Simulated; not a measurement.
## How many bands does the GW gap of WSeS (2H monolayer) need?

How do accuracy and time trade against each other in G0W0 on WSeS (2H monolayer)?

Calculated with an electronic-structure code; G0W0 on LDA, plane waves, PAW; PAW set soft_1.

## 1. Set-up

The cell holds 3 atoms: 1 W, 1 S and 1 Se. Cell: a = 3.185 Å, b = 3.185 Å, c = 29.700 Å, α = 90.0°, β = 90.0°, γ = 120.0°. Vacuum lies along c.

The structure was relaxed with LDA. The runs that relaxed it are not among those shown. Spin-orbit coupling is left out unless a step names it. The Coulomb interaction is cut off across the vacuum.

## 2. 138 empty bands, screening to 38 eV

Now the one-shot GW correction: screening in the RPA, then the self-energy of the levels asked for. This step takes PAW set soft_1 files.

input.yaml reads:

```yaml
crystal:
  lattice:
    - [3.1853941413, 0.0, 0.0]
    - [-1.5926970707, 2.7586322474, 0.0]
    - [0.0, 0.0, 29.7]
  atoms:
    - { symbol: W, position: [0.3333333333, 0.6666666667, 0.5028869934] }
    - { symbol: S, position: [0.6666666667, 0.3333333333, 0.5543018499] }
    - { symbol: Se, position: [0.6666666667, 0.3333333333, 0.4456981501] }
  periodic: [true, true, false]
kpoints:
  mp_grid: { grid: [9, 9, 1] }
hamiltonian:
  xc: lda
  pseudopotentials: { kind: paw, paw: { folder: soft_1 }, xc_functional: pbe }
scf:
  occupations: { method: fixed }
gw:
  n_empty_bands: 138
  ecut_chi: 38
  qp_bands: [v2, c2]
  qp_kpoints: band_edges
  screening: { model: contour_deformation }
```

Started as:

```console
$ dft run input.yaml --threads 3 --pin off --max-ram 92160MiB --backend cuda --events-out ev --progress --plain --runs-dir out --devices 1 --max-vram 13GiB
```

Numbers of over 12 decimals in the logs are rounded to 6 here.

Output:

```text
GPUs: using 1 of 1 available (devices: 1).
Engine: dft, x86_64-unknown-linux-gnu
Pseudopotentials: kind: paw
Pseudopotential: W, paw, valence charge 14, recommended cutoff 420 eV (normal), soft_1/W.paw
Pseudopotential: S, paw, valence charge 6, recommended cutoff 420 eV (normal), soft_1/S.paw
Pseudopotential: Se, paw, valence charge 16, recommended cutoff 420 eV (normal), soft_1/Se.paw
Functional definition: SPW92
  exchange = slater_x
  correlation = pw_c
device memory: the entry about to start is reckoned to put 1.4 GiB on a device that reports 64.0 GiB free (of which the cap on the GPU budget leaves the run 13.0 GiB)
GPU FFT provider: cuFFT
GPU libraries: cuBLAS 13.8.2, cuFFT 12.4.0, cuSOLVER 12.3.4
Crystal: 3 atoms, lattice volume = 260.984 Å³
Basis set: ecut = 420 eV, 5127 PW (Γ)
Bands: 22, of which v1, the nominal top of the filled ones, is band 18 counted from 1 (17 counted from 0)
Symmetry: 6 space group operations
Space group: P3m1 (ITA 156), of the structure as read, at distance tolerance 6.4e-5 Å
k-points: 12 of 81 (time reversal used)
Non-local potential: W, projectors of the file, l = 0: 3, l = 1: 2, l = 2: 2, l = 3: 1
Non-local potential: S, projectors of the file, l = 0: 2, l = 1: 2, l = 2: 1
Non-local potential: Se, projectors of the file, l = 0: 2, l = 1: 2, l = 2: 3, l = 3: 1
PAW form: soft (Blöchl's): semilocal exchange-correlation on the pseudo side does not see the compensation charge
PAW frozen core: W, regenerated for the run's functional, and the local potential with it (the file was generated under x = pbe(κ = 0.804, μ = 0.219515), c = pbe(β = 0.066725))
PAW frozen core: S, regenerated for the run's functional, and the local potential with it (the file was generated under x = pbe(κ = 0.804, μ = 0.219515), c = pbe(β = 0.066725))
PAW frozen core: Se, regenerated for the run's functional, and the local potential with it (the file was generated under x = pbe(κ = 0.804, μ = 0.219515), c = pbe(β = 0.066725))
PAW one-centre angular grid: W, 590 points (default); XC on 64 Gauss nodes
PAW one-centre angular grid: S, 110 points (default); XC on 64 Gauss nodes
PAW one-centre angular grid: Se, 590 points (default); XC on 64 Gauss nodes
Initial density: superposition of atomic densities (neutral atoms: chi_scale 0, normalization atom)
Initial wavefunctions: pseudopotential atomic-orbital guess
GPU buffer pool allocated for 115200 grid points (all kernels)
GPU transforms: local potential and band sums: pruned to the plane-wave sphere, on 24×24×200
Functional: x = slater, c = lda
SCF iter   1: F=—  HF=-16386.095241 eV  |F-HF|=—  |Δ(HF+E_count)|=         —  Δρ=1.80e-2  dr2=1.57e0  ethr=3.10e-3  ⟨swp⟩=7.2  Hψ=1554  notcnv=0  defer=19
preconditioner: auto → Resta (q_TF=auto, 1.961 Å⁻¹)  ε∞=2.2  [insulator: Δε(μ)=1.795 eV  Ē_g=8.905 eV  n_scr=18 (ndim 8)  ℏωp=9.8 eV  f_vac=0.758  ε∞_Penn≈2.2  vacuum switching on, ρ_ref=5.8e-3 e/Å³]
SCF iter   2: F=—  HF=-16385.767028 eV  |F-HF|=—  |Δ(HF+E_count)|=   3.28e-1  Δρ=9.94e-3  dr2=1.07e0  ethr=3.10e-3  ⟨swp⟩=4.3  Hψ=592  notcnv=0  defer=23
SCF iter   3: F=—  HF=-16385.758972 eV  |F-HF|=—  |Δ(HF+E_count)|=   8.06e-3  Δρ=7.09e-3  dr2=1.25e0  ethr=2.98e-3  ⟨swp⟩=4.6  Hψ=493  notcnv=0  defer=20
SCF iter   4: F=—  HF=-16385.639079 eV  |F-HF|=—  |Δ(HF+E_count)|=   1.20e-1  Δρ=2.31e-3  dr2=8.59e-3  ethr=2.98e-3  ⟨swp⟩=3.3  Hψ=464  notcnv=0  defer=19
SCF iter   5: F=—  HF=-16385.643008 eV  |F-HF|=—  |Δ(HF+E_count)|=   3.93e-3  Δρ=7.78e-4  dr2=7.09e-3  ethr=2.38e-5  ⟨swp⟩=4.8  Hψ=697  notcnv=0  defer=24
SCF iter   6: F=—  HF=-16385.641792 eV  |F-HF|=—  |Δ(HF+E_count)|=   1.22e-3  Δρ=3.17e-4  dr2=4.22e-4  ethr=1.97e-5  ⟨swp⟩=3.6  Hψ=465  notcnv=0  defer=24
SCF iter   7: F=—  HF=-16385.641895 eV  |F-HF|=—  |Δ(HF+E_count)|=   1.03e-4  Δρ=3.01e-4  dr2=6.71e-4  ethr=1.17e-6  ⟨swp⟩=3.3  Hψ=645  notcnv=0  defer=24
SCF iter   8: F=—  HF=-16385.641774 eV  |F-HF|=—  |Δ(HF+E_count)|=   1.21e-4  Δρ=6.47e-5  dr2=2.64e-5  ethr=1.17e-6  ⟨swp⟩=3.2  Hψ=495  notcnv=0  defer=24
SCF iter   9: F=—  HF=-16385.641776 eV  |F-HF|=—  |Δ(HF+E_count)|=   2.14e-6  Δρ=4.48e-5  dr2=5.23e-6  ethr=7.33e-8  ⟨swp⟩=3.2  Hψ=582  notcnv=0  defer=23
SCF iter  10: F=—  HF=-16385.641773 eV  |F-HF|=—  |Δ(HF+E_count)|=   3.58e-6  Δρ=1.51e-5  dr2=7.45e-7  ethr=1.45e-8  ⟨swp⟩=3.2  Hψ=550  notcnv=0  defer=23
SCF iter  11: F=-16385.641772 eV  HF=-16385.641772 eV  |F-HF|=1.09e-8  |Δ(HF+E_count)|=   2.44e-7  Δρ=1.50e-6  dr2=1.22e-8  ethr=2.78e-10  ⟨swp⟩=10.7  Hψ=1876  notcnv=0
SCF 1 converged in 11 iterations: F = -16385.641772 eV  dr2 = 1.22e-8
  greatest PAW one-centre occupation: 1.000 electrons in one spin orbital (limit 2), on the Se atom at site 2 (counted from 0), in its partial waves of l = 2
device memory: the entry about to start is reckoned to put 1.5 GiB (of the 1.6 GiB reckoned in all, the device holds 0.1 GiB already) on a device that reports 64.9 GiB free (of which the cap on the GPU budget leaves the run 12.9 GiB)
NSCF: frozen V_eff on 12 k-points, pencils in batches of 32, up to order 88
the band table was solved once the SCF had ended and its energy, with any forces and stress, was formed, with the checks that follow a solve (2085 applications of the Hamiltonian). They found nothing against the state; the energy, forces and stress were not computed again (output.eigenvalues in the input reference)
device memory: the entry about to start is reckoned to put 4.5 GiB on a device that reports 64.5 GiB free (of which the cap on the GPU budget leaves the run 13.0 GiB)
NSCF: frozen V_eff on 12 k-points
G₀W₀ screening: q 1/12
[... further progress lines ...]
device memory: the entry about to start is reckoned to put 0.7 GiB on a device that reports 70.6 GiB free (of which the cap on the GPU budget leaves the run 13.0 GiB)
NSCF: frozen V_eff on 1 k-points
SCF converged after 11 iterations
Free energy (F): -16385.641772 eV
Harris-Foulkes:  -16385.641772 eV  (|F-HF|=1.09e-8)
Internal energy: -16385.641772 eV  (E = F + TS)
E sigma→0 (E₀):  -16385.641772 eV
Fermi energy:    -5.672554 eV
--- Per-component energies (eV) ---
  E_band       = -1152.699479
  E_kinetic    = 643.189590
  E_local      = -82685.612619  (includes V_loc(G=0)·N_el)
  E_nonlocal   = -334.122602
  E_hartree    = 41001.275913
  E_xc         = -440.288280
  E_vxc        = -406.929166  (∫ρ·V_xc dr)
  E_paw        = -10947.182395  (= ΣΔE_a)
  E_vpaw       = -371.761535  (= ΣTr[D̂ρ^β])
  E_aug_tail   = -0.000210  (compensation charges beyond the density's cutoff)
  E_ewald      = 36374.445024
  E_core_change = 2.653807  (= ΣΔE_core)
  E_smearing   = -0.000000  (= −TS)
  E_closure    = -0.000000  (closes the sum)
  Σ components = -16385.641772   (vs F -16385.641772, Δ=0.00e0)
--- Band table (eV; the first three rows and the last of 12) ---
  k-point 0: bands = [... 14 lower, -7.9936, -6.8861, -6.8861, -5.8350, -2.5569, -2.5569, -2.2760, -2.2760]
  k-point 1: bands = [... 14 lower, -8.2194, -7.1515, -6.9211, -5.8986, -3.0046, -2.7567, -2.5477, -2.1646]
  k-point 2: bands = [... 14 lower, -8.1693, -7.3096, -7.2572, -6.3594, -3.5879, -2.9327, -2.5958, -1.5257]
  k-point 11: bands = [... 14 lower, -9.4507, -8.9898, -8.0069, -5.6726, -3.7897, -2.5731, -1.6808, -0.0880]
--- G₀W₀: contour deformation, 6 samples at zero and on the imaginary axis and 2 off it, 81 q-points, 138 empty bands' worth ---
  eigenvalues of the whole cell's RPA ε∞ on this k-mesh (on a slab, of 1 + 4πα/V) = 1.1741, 3.8525, 3.8525; static W/v taken at q = 0 is 0.474327
  gw.qp_kpoints: band_edges: 12 of 12 stored k-points solved, in 1 pass; an edge of the gap read off the rows below is read off those points alone
    ik  band        ε_KS         Σx   Σc(E_QP)       V_xc       Z   E_QP_lin       E_QP  E_QP is
     0    17     -6.8861   -20.2450     1.6576   -18.9769  0.7486    -6.4995    -6.4966  root
     0    18     -5.8350   -18.0529     1.1466   -17.1772  0.7470    -5.5655    -5.5642  root
     0    19     -2.5569   -13.8256    -3.6036   -18.6588  0.7459    -1.2758    -1.3274  root
     0    20     -2.5569   -13.8256    -3.6036   -18.6588  0.7459    -1.2758    -1.3274  root
     1    17     -6.9211   -18.8816     1.9634   -17.0986  0.7509    -6.7413    -6.7406  root
     1    18     -5.8986   -18.4578     1.2401   -17.5100  0.7459    -5.6078    -5.6063  root
     1    19     -3.0046   -13.1022    -3.3292   -17.5792  0.7524    -1.8110    -1.8568  root
     1    20     -2.7567   -13.6078    -3.6370   -18.4578  0.7512    -1.4965    -1.5437  root
     2    17     -7.2572   -18.0567     2.3341   -15.7337  0.7448    -7.2460    -7.2460  root
     2    18     -6.3594   -18.8910     1.4838   -17.7094  0.7407    -6.0590    -6.0571  root
     2    19     -3.5879   -12.7723    -3.2729   -17.1342  0.7567    -2.4646    -2.4989  root
     2    20     -2.9327   -14.4601    -3.4119   -19.0715  0.7427    -1.6818    -1.7332  root
     3    17     -6.8705   -19.3937     2.0693   -17.5635  0.7476    -6.6327    -6.6315  root
     3    18     -6.8618   -18.5627     1.7036   -17.1069  0.7355    -6.6154    -6.6140  root
     3    19     -3.3224   -13.3792    -3.5531   -18.0612  0.7493    -2.1525    -2.1935  root
     3    20     -3.0570   -15.4012    -3.6457   -20.3075  0.7410    -1.7403    -1.7964  root
     4    17     -6.6646   -18.0957     1.7175   -16.5468  0.7445    -6.4966    -6.4959  root
     4    18     -6.5808   -18.8629     2.0831   -16.9687  0.7529    -6.3926    -6.3919  root
     4    19     -2.8639   -16.5211    -4.0165   -21.8646  0.7338    -1.4669    -1.5369  root
     4    20     -2.7150   -14.0828    -3.9904   -19.2434  0.7366    -1.4869    -1.5448  root
     5    17     -6.8541   -18.5817     2.0498   -16.6599  0.7518    -6.7265    -6.7261  root
     5    18     -6.1286   -18.9644     1.4424   -17.8291  0.7433    -5.8232    -5.8214  root
     5    19     -3.5496   -12.8810    -3.2117   -17.1979  0.7571    -2.4088    -2.4445  root
     5    20     -2.9055   -13.9533    -3.5075   -18.6661  0.7472    -1.6505    -1.7002  root
[...]
10    17     -7.7777   -19.2963     2.7572   -16.5715  0.7249    -7.7453    -7.7453  root
    10    18     -6.0047   -18.6241     1.0482   -17.9565  0.7486    -5.6266    -5.6241  root
    10    19     -3.3457   -15.4886    -3.4257   -20.1417  0.7451    -2.0703    -2.1183  root
    10    20     -2.3708   -13.3425    -3.9540   -18.4877  0.7439    -1.1252    -1.1797  root
    11    17     -8.0069   -19.7673     2.8673   -16.9549  0.7155    -7.9520    -7.9519  root
    11    18     -5.6726   -18.6377     0.7496   -18.3154  0.7514    -5.2481    -5.2454  root
    11    19     -3.7897   -15.7638    -3.2070   -20.2333  0.7513    -2.4833    -2.5272  root
    11    20     -2.5731   -12.3605    -3.8300   -17.3411  0.7514    -1.3789    -1.4226  root
```

The job ended after 25 s (1 × NVIDIA H100 80GB HBM3 (shared by 6 runs) with 3 threads of AMD EPYC 7R13 (Zen 3), shared host; peak memory 1.3 GiB; 31 s of CPU time).

Numbers from this step:

* bands summed: 156
* plane waves in the screening matrix: 155
* q-points in the mesh: 81
* G0W0 gap on the mesh: 2.586 eV
* k of the valence top: 0.3333, 0.3333, 0
* k of the conduction bottom: 0.1111, 0.2222, 0
* starting gap on the mesh: 1.883 eV
* Z at the valence top: 0.7514
* Z at the conduction bottom: 0.7566
* least direct G0W0 gap on the computed points: 2.718 eV

The gap on the mesh goes from 1.88 eV to 2.59 eV, a correction of +0.70 eV, though a band edge has moved to another state.

## 3. 347 empty bands, screening to 70 eV

Bands and screening cutoff are moved together, since each hides the error of the other.

Changes to input.yaml since step 2:

```diff
@@ -17,5 +17,6 @@
   occupations: { method: fixed }
+  convergence: { dr2_threshold: 1.0e-10 }
 gw:
-  n_empty_bands: 138
-  ecut_chi: 38
+  n_empty_bands: 347
+  ecut_chi: 70.0
   qp_bands: [v2, c2]
```

Output:

```text
GPUs: using 1 of 1 available (devices: 1).
[...]
GPU FFT provider: cuFFT
GPU libraries: cuBLAS 13.8.2, cuFFT 12.4.0, cuSOLVER 12.3.4
Crystal: 3 atoms, lattice volume = 260.984 Å³
Basis set: ecut = 420 eV, 5127 PW (Γ)
Bands: 22, of which v1, the nominal top of the filled ones, is band 18 counted from 1 (17 counted from 0)
[... 1 set-up line as in the run before ...]
[...]
k-points: 12 of 81 (time reversal used)
[...]
GPU buffer pool allocated for 115200 grid points (all kernels)
[...]
SCF iter   1: F=—  HF=-16386.095241 eV  |F-HF|=—  |Δ(HF+E_count)|=         —  Δρ=1.80e-2  dr2=1.57e0  ethr=3.10e-3  ⟨swp⟩=7.2  Hψ=1554  notcnv=0  defer=19
[...]
SCF iter  14: F=-16385.641772 eV  HF=-16385.641772 eV  |F-HF|=9.46e-11  |Δ(HF+E_count)|=  2.18e-11  Δρ=8.79e-8  dr2=1.69e-11  ethr=1.00e-12  ⟨swp⟩=10.2  Hψ=1874  notcnv=0
SCF 1 converged in 14 iterations: F = -16385.641772 eV  dr2 = 1.69e-11
[...]
NSCF: frozen V_eff on 12 k-points, pencils in batches of 32, up to order 88
[...]
NSCF: frozen V_eff on 12 k-points
G₀W₀ screening: q 1/12
[... further progress lines ...]
[...]
SCF converged after 14 iterations
Free energy (F): -16385.641772 eV
[...]
Internal energy: -16385.641772 eV  (E = F + TS)
E sigma→0 (E₀):  -16385.641772 eV
Fermi energy:    -5.672338 eV
[...]
--- Band table (eV; the first three rows and the last of 12) ---
  k-point 0: bands = [... 14 lower, -7.9934, -6.8858, -6.8858, -5.8348, -2.5567, -2.5567, -2.2758, -2.2758]
  k-point 1: bands = [... 14 lower, -8.2192, -7.1513, -6.9209, -5.8984, -3.0044, -2.7565, -2.5475, -2.1643]
  k-point 2: bands = [... 14 lower, -8.1691, -7.3094, -7.2570, -6.3592, -3.5877, -2.9325, -2.5956, -1.5255]
  k-point 11: bands = [... 14 lower, -9.4504, -8.9896, -8.0067, -5.6723, -3.7894, -2.5729, -1.6805, -0.0878]
[...]
0    17     -6.8858   -20.2450     1.3205   -18.9769  0.7415    -6.8335    -6.8334  root
     0    18     -5.8348   -18.0529     0.8547   -17.1772  0.7402    -5.8559    -5.8559  root
     0    19     -2.5567   -13.8256    -3.9308   -18.6589  0.7380    -1.6302    -1.6543  root
     0    20     -2.5567   -13.8256    -3.9308   -18.6589  0.7380    -1.6302    -1.6543  root
     1    17     -6.9209   -18.8816     1.6490   -17.0986  0.7443    -7.0552    -7.0548  root
     1    18     -5.8984   -18.4578     0.9384   -17.5100  0.7388    -5.9078    -5.9078  root
     1    19     -3.0044   -13.1022    -3.6333   -17.5792  0.7456    -2.1395    -2.1607  root
     1    20     -2.7565   -13.6078    -3.9427   -18.4578  0.7440    -1.8257    -1.8491  root
[...]
11    17     -8.0067   -19.7672     2.5855   -16.9549  0.7090    -8.2354    -8.2336  root
    11    18     -5.6723   -18.6377     0.4212   -18.3153  0.7445    -5.5737    -5.5735  root
    11    19     -3.7894   -15.7638    -3.5545   -20.2333  0.7433    -2.8547    -2.8745  root
    11    20     -2.5729   -12.3605    -4.0961   -17.3411  0.7457    -1.6650    -1.6884  root
```

Run time: 44 s. Hardware: 1 × NVIDIA H100 80GB HBM3 (shared by 6 runs) with 3 threads; peak memory 1.8 GiB.

Numbers from this step:

| Item | Value |
| --- | --- |
| bands summed | 365 |
| plane waves in the screening matrix | 341 |
| q-points in the mesh | 81 |
| G0W0 gap on the mesh | 2.627 eV |
| k of the valence top | 0.3333, 0.3333, 0 |
| k of the conduction bottom | 0.1111, 0.2222, 0 |
| starting gap on the mesh | 1.883 eV |
| Z at the valence top | 0.7445 |
| Z at the conduction bottom | 0.7502 |
| least direct G0W0 gap on the computed points | 2.699 eV |

Against the run with 9×9×1 mesh, 138 empty bands, screening to 38 eV, PAW set soft_1 files, the gap moves by +0.04 eV.

## 4. The runs together

Times are wall times on 1 × NVIDIA H100 80GB HBM3 (shared by 6 runs) with 3 threads of AMD EPYC 7R13 (Zen 3), shared host, good to a factor of about two.

```tsv
mesh	files	frequency	bands summed	cutoff (eV)	start (eV)	G0W0 (eV)	time	host memory (GiB)
9×9×1	PAW set soft_1	contour deformation	156	38	1.883	2.586	25 s	1.3
9×9×1	PAW set soft_1	contour deformation	365	70	1.883	2.627	44 s	1.8
```

The parts of the quasiparticle energy at the two band edges (eV; QP = start + Σx + Σc − Vxc):

```tsv
run	edge	start	Σx	Σc	Vxc	Z	QP
156 bands	valence top	-5.67	-18.64	0.75	-18.32	0.75	-5.25
156 bands	conduction bottom	-3.76	-13.15	-3.21	-17.45	0.76	-2.66
365 bands	valence top	-5.67	-18.64	0.42	-18.32	0.74	-5.57
365 bands	conduction bottom	-3.76	-13.15	-3.49	-17.45	0.75	-2.95
```

 Where G0W0 reorders the edges (156 bands and 365 bands), the two states listed lie further apart at the start than the starting gap.

## 5. Results

| Item | Value |
| --- | --- |
| 156 bands, 38 eV | 2.586 eV |
| 365 bands, 70 eV | 2.627 eV |
| estimated limit in bands and cutoff | 2.66 eV |
| mesh and start | 9×9×1, LDA |

A line in one over the bands through the two rungs gives 2.66 eV, +0.03 eV from the top rung; with two points alone it is an unchecked estimate. The rungs stand 0.07 eV (156 bands) and 0.03 eV (365 bands) from it. From 156 to 365 bands the gap moves by +0.04 eV. Σc changes by −0.33 eV at the valence top and −0.29 eV at the conduction bottom, so the levels themselves move more than the gap between them. The 9×9×1 mesh misses a band edge: over a band path and its finer mesh (run apart) the LDA gap is 1.83 eV, so the G0W0 gap over the zone may lie about 0.05 eV below its value on the mesh. The mesh in the plane is coarse for a sheet; gap and any exciton binding can still move on denser ones. The many-body steps are scalar-relativistic: spin-orbit coupling is not in them.

[Paths, hosts, dates, memory and timing lines, banners, echoed tables and standing remarks are left out of the program output.]

[Logs are printed without paths, hosts, clocks, repeated set-up lines and the standing remarks that a program may print on its own settings, such as how far it seeks lower states.]

[Runs of the session that timed out or met a known fault of the program may be left out.]

[Cells called generated may have been cut or substituted from an entry of the Crystallography Open Database or the Materials Project.]

[Hosts, paths, dates, database ids (printed as entryN), source tags and the programs' standing remarks are cut or masked in the printed files.]
